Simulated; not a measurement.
## ZrSe2 monolayer (1T): energy less the reference against strain, fitted and tested on a withheld row

System: ZrSe2 monolayer (1T), 1 Zr and 2 Se in the cell.

Method: DFT PBE, scalar-relativistic, plane waves, PAW; PAW set soft_1. Settings shared by all rows: cutoff 420 eV. The width is clamped, so the contraction across the strain that a free sheet shows is left out. The starting cell was built on a prototype and not taken from a measurement. Only the zone centre was solved, so an instability at another wavevector cannot show here.

Energies are extrapolated to zero smearing, and E0 is that at rest; the cell is clamped and the atoms are relaxed.

Computed values, one withheld:

| strain (%) | energy less the reference (meV/atom) |
| --- | --- |
| -3 | 7.86 |
| -2 | ? |
| -1 | 0.85 |
| 0 | 0.00 |
| 1 | 0.82 |
| 2 | 3.23 |
| 3 | 7.16 |
| 4 | 12.54 |
| 5 | 19.28 |

**Question.** What energy less the reference should the row at strain = -2 % hold? Fit a suitable law to the other rows.

**Law.** Counted from rest, the energy starts with the square of the strain, and a cubic term holds the first anharmonic part. In symbols, E = c2 x² + c3 x³, x in %, with energy less the reference in meV/atom.

**Fit.** Least squares on 7 rows gives c2 = 0.83474 and c3 = -0.012736.

| strain (%) | computed | fit | computed − fit |
| --- | --- | --- | --- |
| -3 | 7.86 | 7.857 | 0.003 |
| -1 | 0.85 | 0.847 | 0.003 |
| 1 | 0.82 | 0.822 | -0.002 |
| 2 | 3.23 | 3.237 | -0.007 |
| 3 | 7.16 | 7.169 | -0.009 |
| 4 | 12.54 | 12.541 | -0.001 |
| 5 | 19.28 | 19.277 | 0.003 |

The cubic term is negative, so stretching costs less than compression of the same size.

**Prediction.** At strain = -2 % the law predicts 3.441 meV/atom. The computed value is 3.45 meV/atom, 0.009 above the prediction. The row lies between fitted rows, so this is an interpolation. The miss is 1.9 times the rms residual of the fit, 0.005.

Wall times in the study that this comes from, which may hold more runs than are used here (PBE, ZrSe2, 3 atoms, cutoff 420 eV), all on 4 threads of AMD EPYC 9R45 (Zen 5), shared host:

| run | k-mesh | runs | wall time |
| --- | --- | --- | --- |
| cell relaxation | 6×6×1 | 1 | 3.9 s |
| cell relaxation | 12×12×1 | 2 | 6.1 to 7 s each |
| DFPT phonons | 12×12×1 | 9 | 36 to 61 s each |
| relaxation of atoms | 12×12×1 | 8 | 11 to 13 s each |

[Hosts, paths, dates, database ids (printed as entryN), source tags and the programs' standing remarks are cut or masked in the printed files.]
